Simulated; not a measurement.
**Slab bands of 1 layer of Pb on Ag(111)**

Aim: the slab bands of 1 layer of Pb on Ag(111), with their weight on the outer layers.

Main program and level: unnamed code; plane-wave DFT, LDA, built-in PAW, in the first sound run; inputs show where later runs differ.

## (1) Set-up

The cell holds 9 atoms: 8 Ag and 1 Pb. Its edges and angles: a = 2.892 Å, b = 2.892 Å, c = 36.891 Å, α = 90.0°, β = 90.0°, γ = 60.0°. Vacuum lies along c.

## (2) Relaxing the slab

The structure is relaxed first, because levels and dipoles at a surface follow the positions of the outer atoms.

The input, input.yaml:

```yaml
crystal:
  lattice:
    - [2.8920667351, 0.0, 0.0]
    - [1.4460333675, 2.504603262, 0.0]
    - [0.0, 0.0, 36.8909008079]
  atoms:
    - { symbol: Ag, position: [0.3333333333, 0.3333333333, 0.2439625979] }
    - { symbol: Ag, position: [0.6666666667, 0.6666666667, 0.3079719484] }
    - { symbol: Ag, position: [0.0, 0.0, 0.371981299] }
    - { symbol: Ag, position: [0.3333333333, 0.3333333333, 0.4359906495] }
    - { symbol: Ag, position: [0.6666666667, 0.6666666667, 0.5] }
    - { symbol: Ag, position: [0.0, 0.0, 0.5640093505] }
    - { symbol: Ag, position: [0.3333333333, 0.3333333333, 0.628018701] }
    - { symbol: Ag, position: [0.6666666667, 0.6666666667, 0.6920280516] }
    - { symbol: Pb, position: [0.0, 0.0, 0.7560374021] }
kpoints:
  mp_grid: { grid: [18, 18, 1] }
hamiltonian:
  xc: lda
scf:
  occupations: { method: fermi_dirac, width: 0.1 }
  convergence: { dr2_threshold: 1.0e-08 }
efield:
  axis: 3
  dipole_correction: true
  ramp_position: 0.97
  ramp_width: 0.06
relax:
  f_tol: 0.01
  max_steps: 60
  constraints: [{ sites: [2, 3, 4, 5] }]
output:
  write_potential: true
  write_density: true
  volumetric_format: npy
```

Launch:

```bash
dft run input.yaml --threads 4 --pin off --max-ram 12288MiB --backend cpu --events-out ev --progress --plain --runs-dir out
```

Numbers of over 12 decimals in the logs are rounded to 6 here.

What it wrote:

```text
Engine: dft, aarch64-unknown-linux-gnu
Pseudopotentials: kind: paw
Pseudopotential: Ag, paw, valence charge 19, recommended cutoff 420 eV (normal), Ag.paw
Pseudopotential: Pb, paw, valence charge 14, recommended cutoff 420 eV (normal), Pb.paw
Functional definition: SPW92
  exchange = slater_x
  correlation = pw_c
Crystal: 9 atoms, lattice volume = 267.218 Å³
Basis set: ecut = 420 eV, 5211 PW (Γ)
Bands: 100, of which v1, the nominal top of the filled ones, is band 83 counted from 1 (82 counted from 0)
Symmetry: 6 space group operations
Space group: P3m1 (ITA 156), of the structure as read, at distance tolerance 6.4e-5 Å
k-points: 37 of 324 (time reversal used)
Non-local potential: Ag, projectors of the file, l = 0: 3, l = 1: 2, l = 2: 2, l = 3: 1
Non-local potential: Pb, projectors of the file, l = 0: 2, l = 1: 2, l = 2: 2, l = 3: 2
PAW form: soft (Blöchl's): semilocal exchange-correlation on the pseudo side does not see the compensation charge
PAW frozen core: Ag, regenerated for the run's functional, and the local potential with it (the file was generated under x = pbe(κ = 0.804, μ = 0.219515), c = pbe(β = 0.066725))
PAW frozen core: Pb, regenerated for the run's functional, and the local potential with it (the file was generated under x = pbe(κ = 0.804, μ = 0.219515), c = pbe(β = 0.066725))
PAW one-centre angular grid: Ag, 590 points (default); XC on 64 Gauss nodes
PAW one-centre angular grid: Pb, 590 points (default); XC on 64 Gauss nodes
Initial density: superposition of atomic densities (neutral atoms: chi_scale 0, normalization atom), corrected by the library's trained network
Initial wavefunctions: pseudopotential atomic-orbital guess
Functional: x = slater, c = lda
SCF iter   1: F=—  HF=-71265.874957 eV  |F-HF|=—  |Δ(HF+E_count)|=         —  Δρ=9.88e-3  dr2=2.87e-1  ethr=1.77e-3  p=0.034 e·Å  D=2.30e-2 V/Å  ΔV_dip=-0.85 eV  dr2_dipole=2.87e-2  V_vac-E_F(+/−)=3.90/4.75 eV  ⟨swp⟩=7.0  Hψ=14984  notcnv=0  defer=129
efield: sawtooth ramp at fractional position 0.9700 (set: `efield.ramp_position`, or a place that a band, a saddle search or an elastic batch's reference lends), width 0.0600; the density the first Hamiltonian is built on has a dipole p = 0.034 e·Å; the dipole correction subtracts the counter field D = 2.30e-2 V/Å, which shifts the + side's vacuum level by -0.85 eV against the − side's; the planar-averaged density in the ramp window peaks in size at 9.2e-6 e/Å³
preconditioner: auto → LDOS  [metal: Δε(μ)=0.040 eV  Ē_g=10.975 eV  σ=0.100 eV  W_gap=0.10  n_scr=46 (ndim 8)  ℏωp=22.9 eV  f_vac=0.400  D(μ)=2.54/eV (n_scr^D=14)  β→1.0]
SCF iter   2: F=—  HF=-71265.970942 eV  |F-HF|=—  |Δ(HF+E_count)|=   9.60e-2  Δρ=1.51e-2  dr2=4.99e-1  ethr=1.73e-4  p=0.043 e·Å  D=2.92e-2 V/Å  ΔV_dip=-1.08 eV  dr2_dipole=1.25e-3  V_vac-E_F(+/−)=3.83/4.90 eV  ⟨swp⟩=2.1  Hψ=7723  notcnv=0  defer=240
SCF iter   3: F=—  HF=-71265.820036 eV  |F-HF|=—  |Δ(HF+E_count)|=   1.51e-1  Δρ=1.71e-3  dr2=6.02e-3  ethr=1.73e-4  p=0.042 e·Å  D=2.87e-2 V/Å  ΔV_dip=-1.06 eV  dr2_dipole=1.13e-4  V_vac-E_F(+/−)=3.80/4.86 eV  ⟨swp⟩=2.0  Hψ=6830  notcnv=0  defer=240
SCF iter   4: F=—  HF=-71265.817689 eV  |F-HF|=—  |Δ(HF+E_count)|=   2.35e-3  Δρ=1.91e-4  dr2=1.19e-4  ethr=3.63e-6  p=0.043 e·Å  D=2.91e-2 V/Å  ΔV_dip=-1.08 eV  dr2_dipole=9.77e-6  V_vac-E_F(+/−)=3.78/4.86 eV  ⟨swp⟩=3.7  Hψ=9152  notcnv=0  defer=239
SCF iter   5: F=—  HF=-71265.817683 eV  |F-HF|=—  |Δ(HF+E_count)|=   5.54e-6  Δρ=8.80e-5  dr2=2.28e-5  ethr=7.15e-8  p=0.043 e·Å  D=2.92e-2 V/Å  ΔV_dip=-1.08 eV  dr2_dipole=5.99e-8  V_vac-E_F(+/−)=3.78/4.86 eV  ⟨swp⟩=2.4  Hψ=5770  notcnv=0  defer=239
SCF iter   6: F=—  HF=-71265.817668 eV  |F-HF|=—  |Δ(HF+E_count)|=   1.57e-5  Δρ=1.30e-5  dr2=7.61e-7  ethr=1.38e-8  p=0.043 e·Å  D=2.92e-2 V/Å  ΔV_dip=-1.08 eV  dr2_dipole=3.46e-8  V_vac-E_F(+/−)=3.78/4.86 eV  ⟨swp⟩=2.3  Hψ=5775  notcnv=0  defer=239
SCF iter   7: F=—  HF=-71265.817544 eV  |F-HF|=—  |Δ(HF+E_count)|=   1.24e-4  Δρ=4.15e-6  dr2=5.62e-8  ethr=4.59e-10  p=0.043 e·Å  D=2.92e-2 V/Å  ΔV_dip=-1.08 eV  dr2_dipole=6.52e-9  V_vac-E_F(+/−)=3.78/4.86 eV  ⟨swp⟩=2.1  Hψ=5489  notcnv=0  defer=238
SCF iter   8: F=-71265.817544 eV  HF=-71265.817544 eV  |F-HF|=2.87e-9  |Δ(HF+E_count)|=   4.12e-8  Δρ=1.50e-6  dr2=9.96e-9  ethr=6.02e-12  p=0.043 e·Å  D=2.92e-2 V/Å  ΔV_dip=-1.08 eV  dr2_dipole=1.13e-10  V_vac-E_F(+/−)=3.78/4.86 eV  ⟨swp⟩=9.9  Hψ=25113  notcnv=0
SCF 1 converged in 8 iterations: F = -71265.817544 eV  dr2 = 9.96e-9
  greatest PAW one-centre occupation: 1.002 electrons in one spin orbital (limit 2), on the Ag atom at site 7 (counted from 0), in its partial waves of l = 0
relax step   1: F+E_penalty+E_count = -71265.81754366 eV  Δ(F+E_penalty+E_count) = +0.000e0 eV  max|allowed force component| = 1.125e0 eV/Å  Δτ_max = 0.0000 Å  (8 SCF iters, accepted)
Initial density: handed on by an earlier stage of this run
Initial wavefunctions: those handed on with the density
iter 1 solved again at ethr=5.42e-5 eV; its pass at ethr=3.10e-3 eV (dr2=9.00e-2 eV) is discarded
SCF iter   1: F=—  HF=-71265.985568 eV  |F-HF|=—  |Δ(HF+E_count)|=         —  Δρ=5.86e-3  dr2=9.32e-2  ethr=5.42e-5  p=0.043 e·Å  D=2.92e-2 V/Å  ΔV_dip=-1.08 eV  dr2_dipole=8.86e-4  V_vac-E_F(+/−)=3.76/4.83 eV  ⟨swp⟩=2.0  Hψ=16844  notcnv=0  defer=108
efield: sawtooth ramp at fractional position 0.9700 (set: `efield.ramp_position`, or a place that a band, a saddle search or an elastic batch's reference lends), width 0.0600; the density the first Hamiltonian is built on has a dipole p = 0.043 e·Å; the dipole correction subtracts the counter field D = 2.92e-2 V/Å, which shifts the + side's vacuum level by -1.08 eV against the − side's; the planar-averaged density in the ramp window peaks in size at 1.2e-6 e/Å³
preconditioner: auto → LDOS  [metal: Δε(μ)=0.056 eV  Ē_g=11.009 eV  σ=0.100 eV  W_gap=0.14  n_scr=46 (ndim 8)  ℏωp=22.9 eV  f_vac=0.399  D(μ)=2.46/eV (n_scr^D=14)  β→1.0]
SCF iter   2: F=—  HF=-71265.977032 eV  |F-HF|=—  |Δ(HF+E_count)|=   8.54e-3  Δρ=4.58e-3  dr2=9.20e-2  ethr=5.42e-5  p=0.047 e·Å  D=3.19e-2 V/Å  ΔV_dip=-1.18 eV  dr2_dipole=2.40e-5  V_vac-E_F(+/−)=3.71/4.89 eV  ⟨swp⟩=2.0  Hψ=6830  notcnv=0  defer=108
SCF iter   3: F=—  HF=-71265.959200 eV  |F-HF|=—  |Δ(HF+E_count)|=   1.78e-2  Δρ=1.04e-3  dr2=3.41e-3  ethr=5.42e-5  p=0.043 e·Å  D=2.93e-2 V/Å  ΔV_dip=-1.08 eV  dr2_dipole=5.98e-6  V_vac-E_F(+/−)=3.72/4.80 eV  ⟨swp⟩=2.0  Hψ=6552  notcnv=0  defer=113
[...]
SCF iter   6: F=—  HF=-71265.983716 eV  |F-HF|=—  |Δ(HF+E_count)|=   1.24e-5  Δρ=3.32e-5  dr2=2.90e-6  ethr=2.58e-8  p=0.042 e·Å  D=2.88e-2 V/Å  ΔV_dip=-1.06 eV  dr2_dipole=7.93e-9  V_vac-E_F(+/−)=3.72/4.78 eV  ⟨swp⟩=2.1  Hψ=5647  notcnv=0  defer=187
SCF iter   7: F=—  HF=-71265.983589 eV  |F-HF|=—  |Δ(HF+E_count)|=   1.27e-4  Δρ=4.85e-6  dr2=7.16e-8  ethr=1.75e-9  p=0.042 e·Å  D=2.88e-2 V/Å  ΔV_dip=-1.06 eV  dr2_dipole=9.92e-10  V_vac-E_F(+/−)=3.72/4.78 eV  ⟨swp⟩=2.1  Hψ=6363  notcnv=0  defer=167
SCF iter   8: F=—  HF=-71265.983589 eV  |F-HF|=—  |Δ(HF+E_count)|=   9.44e-9  Δρ=1.63e-6  dr2=1.02e-8  ethr=6.02e-12  p=0.042 e·Å  D=2.88e-2 V/Å  ΔV_dip=-1.06 eV  dr2_dipole=5.78e-11  V_vac-E_F(+/−)=3.72/4.78 eV  ⟨swp⟩=10.0  Hψ=25576  notcnv=0
SCF iter   9: F=-71265.983589 eV  HF=-71265.983589 eV  |F-HF|=1.02e-10  |Δ(HF+E_count)|=   1.03e-9  Δρ=4.80e-7  dr2=8.51e-10  ethr=6.02e-12  p=0.042 e·Å  D=2.88e-2 V/Å  ΔV_dip=-1.06 eV  dr2_dipole=1.07e-13  V_vac-E_F(+/−)=3.72/4.78 eV  ⟨swp⟩=8.3  Hψ=21761  notcnv=0
SCF 3 converged in 9 iterations: F = -71265.983589 eV  dr2 = 8.51e-10
relax step   3: F+E_penalty+E_count = -71265.98358876 eV  Δ(F+E_penalty+E_count) = -2.510e-2 eV  max|allowed force component| = 5.992e-2 eV/Å  Δτ_max = 0.1128 Å  (9 SCF iters, accepted)
SCF iter   1: F=—  HF=-71265.984796 eV  |F-HF|=—  |Δ(HF+E_count)|=         —  Δρ=6.62e-4  dr2=1.16e-3  ethr=5.94e-6  p=0.042 e·Å  D=2.88e-2 V/Å  ΔV_dip=-1.06 eV  dr2_dipole=1.78e-5  V_vac-E_F(+/−)=3.72/4.78 eV  ⟨swp⟩=3.8  Hψ=9055  notcnv=0  defer=244
efield: sawtooth ramp at fractional position 0.9700 (set: `efield.ramp_position`, or a place that a band, a saddle search or an elastic batch's reference lends), width 0.0600; the density the first Hamiltonian is built on has a dipole p = 0.042 e·Å; the dipole correction subtracts the counter field D = 2.88e-2 V/Å, which shifts the + side's vacuum level by -1.06 eV against the − side's; the planar-averaged density in the ramp window peaks in size at 7.8e-7 e/Å³
preconditioner: auto → LDOS  [metal: Δε(μ)=0.107 eV  Ē_g=11.057 eV  σ=0.100 eV  W_gap=0.26  n_scr=46 (ndim 8)  ℏωp=22.9 eV  f_vac=0.405  D(μ)=2.47/eV (n_scr^D=14)  β→1.0]
SCF iter   2: F=—  HF=-71265.984691 eV  |F-HF|=—  |Δ(HF+E_count)|=   1.05e-4  Δρ=5.50e-4  dr2=1.81e-3  ethr=6.97e-7  p=0.042 e·Å  D=2.84e-2 V/Å  ΔV_dip=-1.05 eV  dr2_dipole=2.69e-4  V_vac-E_F(+/−)=3.72/4.77 eV  ⟨swp⟩=2.9  Hψ=7482  notcnv=0  defer=244
SCF iter   3: F=—  HF=-71265.984395 eV  |F-HF|=—  |Δ(HF+E_count)|=   2.96e-4  Δρ=1.02e-4  dr2=1.22e-4  ethr=6.97e-7  p=0.043 e·Å  D=2.88e-2 V/Å  ΔV_dip=-1.06 eV  dr2_dipole=5.72e-5  V_vac-E_F(+/−)=3.72/4.78 eV  ⟨swp⟩=2.0  Hψ=5458  notcnv=0  defer=244
SCF iter   4: F=—  HF=-71265.984386 eV  |F-HF|=—  |Δ(HF+E_count)|=   8.38e-6  Δρ=1.22e-4  dr2=3.65e-5  ethr=7.32e-8  p=0.043 e·Å  D=2.88e-2 V/Å  ΔV_dip=-1.06 eV  dr2_dipole=1.09e-6  V_vac-E_F(+/−)=3.72/4.78 eV  ⟨swp⟩=2.5  Hψ=6368  notcnv=0  defer=244
SCF iter   5: F=—  HF=-71265.984358 eV  |F-HF|=—  |Δ(HF+E_count)|=   2.82e-5  Δρ=1.58e-5  dr2=5.04e-7  ethr=2.20e-8  p=0.043 e·Å  D=2.89e-2 V/Å  ΔV_dip=-1.07 eV  dr2_dipole=2.72e-8  V_vac-E_F(+/−)=3.72/4.78 eV  ⟨swp⟩=2.3  Hψ=6305  notcnv=0  defer=244
SCF iter   6: F=—  HF=-71265.984233 eV  |F-HF|=—  |Δ(HF+E_count)|=   1.25e-4  Δρ=2.53e-6  dr2=1.72e-8  ethr=3.04e-10  p=0.043 e·Å  D=2.89e-2 V/Å  ΔV_dip=-1.07 eV  dr2_dipole=2.59e-9  V_vac-E_F(+/−)=3.72/4.78 eV  ⟨swp⟩=3.0  Hψ=7558  notcnv=0  defer=244
SCF iter   7: F=-71265.984233 eV  HF=-71265.984233 eV  |F-HF|=1.02e-10  |Δ(HF+E_count)|=   1.29e-8  Δρ=8.04e-7  dr2=2.92e-9  ethr=6.02e-12  p=0.043 e·Å  D=2.89e-2 V/Å  ΔV_dip=-1.07 eV  dr2_dipole=7.74e-10  V_vac-E_F(+/−)=3.72/4.78 eV  ⟨swp⟩=9.1  Hψ=22708  notcnv=0
SCF 4 converged in 7 iterations: F = -71265.984233 eV  dr2 = 2.92e-9
relax step   4: F+E_penalty+E_count = -71265.98423293 eV  Δ(F+E_penalty+E_count) = -6.442e-4 eV  max|allowed force component| = 4.219e-3 eV/Å  Δτ_max = 0.0225 Å  (7 SCF iters, accepted)
NSCF: frozen V_eff on 37 k-points
the band table was solved once a step of the walk had ended and its energy, with any forces and stress, was formed, with the checks that follow a solve (18267 applications of the Hamiltonian). They found nothing against the state; the energy, forces and stress were not computed again (output.eigenvalues in the input reference)
WARN: The output density's exchange-correlation potential varies sharply where the density is thin. Do not read a vacuum level from v_tot or v_xc, or from such a field of the output density. On a cell that repeats whose density bears no net charge and no dipole along the vacuum's axis use v_es (v_loc + v_h of the components); under efield.dipole_correction with no amplitude use v_es + v_field, which holds any externa [...]
SCF converged after 7 iterations
Free energy (F): -71265.984233 eV
Harris-Foulkes:  -71265.984233 eV  (|F-HF|=1.02e-10)
Internal energy: -71265.902770 eV  (E = F + TS)
E sigma→0 (E₀):  -71265.943501 eV
Entropy (-TS):   -0.081463 eV (-9.051 meV/atom)
Fermi energy:    8.308837 eV
Dipole field:    D = 0.028905 V/Å  (p = 0.042685 e·Å, saw-weighted, corrected)
Work function:   Φ+ = 3.7150 eV   Φ− = 4.7812 eV
Levels:          The Fermi level and band energies are counted from a zero that moves with the ramp; work functions are not
--- Per-component energies (eV) ---
  E_band       = -3330.960046
  E_kinetic    = 4517.853379
  E_local      = -442225.448690  (includes V_loc(G=0)·N_el)
  E_nonlocal   = 1045.448948
  E_hartree    = 219494.007870
  E_xc         = -1692.144146
  E_vxc        = -2014.951466  (∫ρ·V_xc dr)
  E_paw        = -40265.484329  (= ΣΔE_a)
  E_vpaw       = -3643.192978  (= ΣTr[D̂ρ^β])
  E_aug_tail   = 0.002143  (compensation charges beyond the density's cutoff)
  E_efield     = 0.000617  (sawtooth field / dipole correction)
  E_vefield    = 1.319147  (∫n·V_field dr)
  E_ewald      = 187854.140691
  E_core_change = 5.720746  (= ΣΔE_core)
  E_smearing   = -0.081463  (= −TS)
  E_closure    = -0.000000  (closes the sum)
  Σ components = -71265.984233   (vs F -71265.984233, Δ=0.00e0)
--- Forces (eV/Å), atoms counted from 1 ---
  atom   1  Ag     0.00000000     0.00000000     0.00421913
  atom   2  Ag    -0.00000000     0.00000000     0.00327480
  atom   3  Ag     0.00000000    -0.00000000     0.33347256
  atom   4  Ag     0.00000000    -0.00000000     0.00700559
  atom   5  Ag    -0.00000000     0.00000000    -0.01797687
  atom   6  Ag    -0.00000000     0.00000000    -0.32937546
  atom   7  Ag    -0.00000000     0.00000000     0.00018349
  atom   8  Ag     0.00000000    -0.00000000    -0.00121525
  atom   9  Pb     0.00000000    -0.00000000     0.00037637
  max |Σ_I F_I| component: 3.56e-5 eV/Å
--- Band table (eV; the first three rows and the last of 37) ---
  k-point 0: bands = [... 79 lower, 5.0168, 5.2546, 5.2546, 5.3892, 5.3892, 5.6809, 6.9150, 8.2442, ... 13 higher]
  k-point 1: bands = [... 79 lower, 5.0214, 5.1543, 5.2590, 5.3095, 5.3937, 6.0327, 7.1701, 8.4386, ... 13 higher]
  k-point 2: bands = [... 79 lower, 5.0332, 5.1290, 5.2710, 5.4062, 5.7060, 6.5834, 7.7173, 8.9469, ... 13 higher]
  k-point 36: bands = [... 79 lower, 6.5502, 10.7484, 11.3514, 11.3741, 11.4769, 11.5628, 11.5686, 11.8597, ... 13 higher]
--- Relaxed structure (4 steps of the walk, 4 accepted, 0 SCFs on fresh bases) ---
  F+E_penalty+E_count = -71265.98423293 eV   max|allowed force component| = 4.219e-3 eV/Å
  atoms:
    - { symbol: Ag, position: [0.333333, 0.333333, 0.250187] }
    - { symbol: Ag, position: [0.666667, 0.666667, 0.310979] }
    - { symbol: Ag, position: [0.0, 0.0, 0.371981] }
    - { symbol: Ag, position: [0.333333, 0.333333, 0.435991] }
    - { symbol: Ag, position: [0.666667, 0.666667, 0.500000] }
    - { symbol: Ag, position: [0.0, 0.0, 0.564009] }
    - { symbol: Ag, position: [0.333333, 0.333333, 0.625359] }
    - { symbol: Ag, position: [0.666667, 0.666667, 0.686875] }
    - { symbol: Pb, position: [1.5032487643380998e-18, -1.8399903741539114e-18, 0.757273] }
```

Wall time 2 min (4 threads of Arm Neoverse V1, shared host); peak memory 1.2 GiB.

The steps of the relaxation:

| step | energy less that of the first step (eV) | largest force component (eV/Å) |
| --- | --- | --- |
| 1 | 0.0000 | 1.1251 |
| 2 | -0.1409 | 0.3137 |
| 3 | -0.1660 | 0.0599 |
| 4 | -0.1667 | 0.0042 |

Forces are held to the 6 operations that the run works with; a distortion that breaks them can't arise in this run.

The atoms that moved most (Å):

```
atom     dx     dy      dz  length
 Ag1  0.000  0.000   0.230   0.230
 Ag8  0.000  0.000  -0.190   0.190
 Ag2  0.000  0.000   0.111   0.111
 Ag7  0.000  0.000  -0.098   0.098
 Pb9  0.000  0.000   0.046   0.046
```

Final coordinates:

```cif
data_structure
_symmetry_space_group_name_H-M 'P 1'
_symmetry_Int_Tables_number 1
_cell_length_a 2.8921
_cell_length_b 2.8921
_cell_length_c 36.8909
_cell_angle_alpha 90.000
_cell_angle_beta 90.000
_cell_angle_gamma 60.000
_cell_volume 267.22
loop_
_atom_site_label
_atom_site_type_symbol
_atom_site_fract_x
_atom_site_fract_y
_atom_site_fract_z
_atom_site_occupancy
Ag1 Ag 0.33333 0.33333 0.25019 1
Ag2 Ag 0.66667 0.66667 0.31098 1
Ag3 Ag 0.00000 0.00000 0.37198 1
Ag4 Ag 0.33333 0.33333 0.43599 1
Ag5 Ag 0.66667 0.66667 0.50000 1
Ag6 Ag 0.00000 0.00000 0.56401 1
Ag7 Ag 0.33333 0.33333 0.62536 1
Ag8 Ag 0.66667 0.66667 0.68688 1
Pb9 Pb 0.00000 0.00000 0.75727 1
```

This step gave:

| Quantity | Value |
| --- | --- |
| energy at zero smearing | -71265.9435 eV |
| work function, upper face | 3.715 eV |
| work function, lower face | 4.781 eV |
| dipole along the normal | 0.04268 e·Å |
| step between the vacuum levels | -1.066 eV |

The relaxation took 4 steps and lowered the energy by 0.17 eV; the largest force on the free atoms ends at 0.0042 eV/Å.

The work function of the upper face is 3.71 eV.

(Part 1 of 3 ends here.)

[Logs are printed without paths, hosts, clocks, repeated set-up lines and the standing remarks that a program may print on its own settings, such as how far it seeks lower states.]

[Hosts, paths, dates, database ids (printed as entryN), source tags and the programs' standing remarks are cut or masked in the printed files.]

[Maps of the electrostatic potential energy from the program leave out the sawtooth potential of an applied field or a dipole correction, so their vacuum need not be flat; planar profiles and work functions include it.]
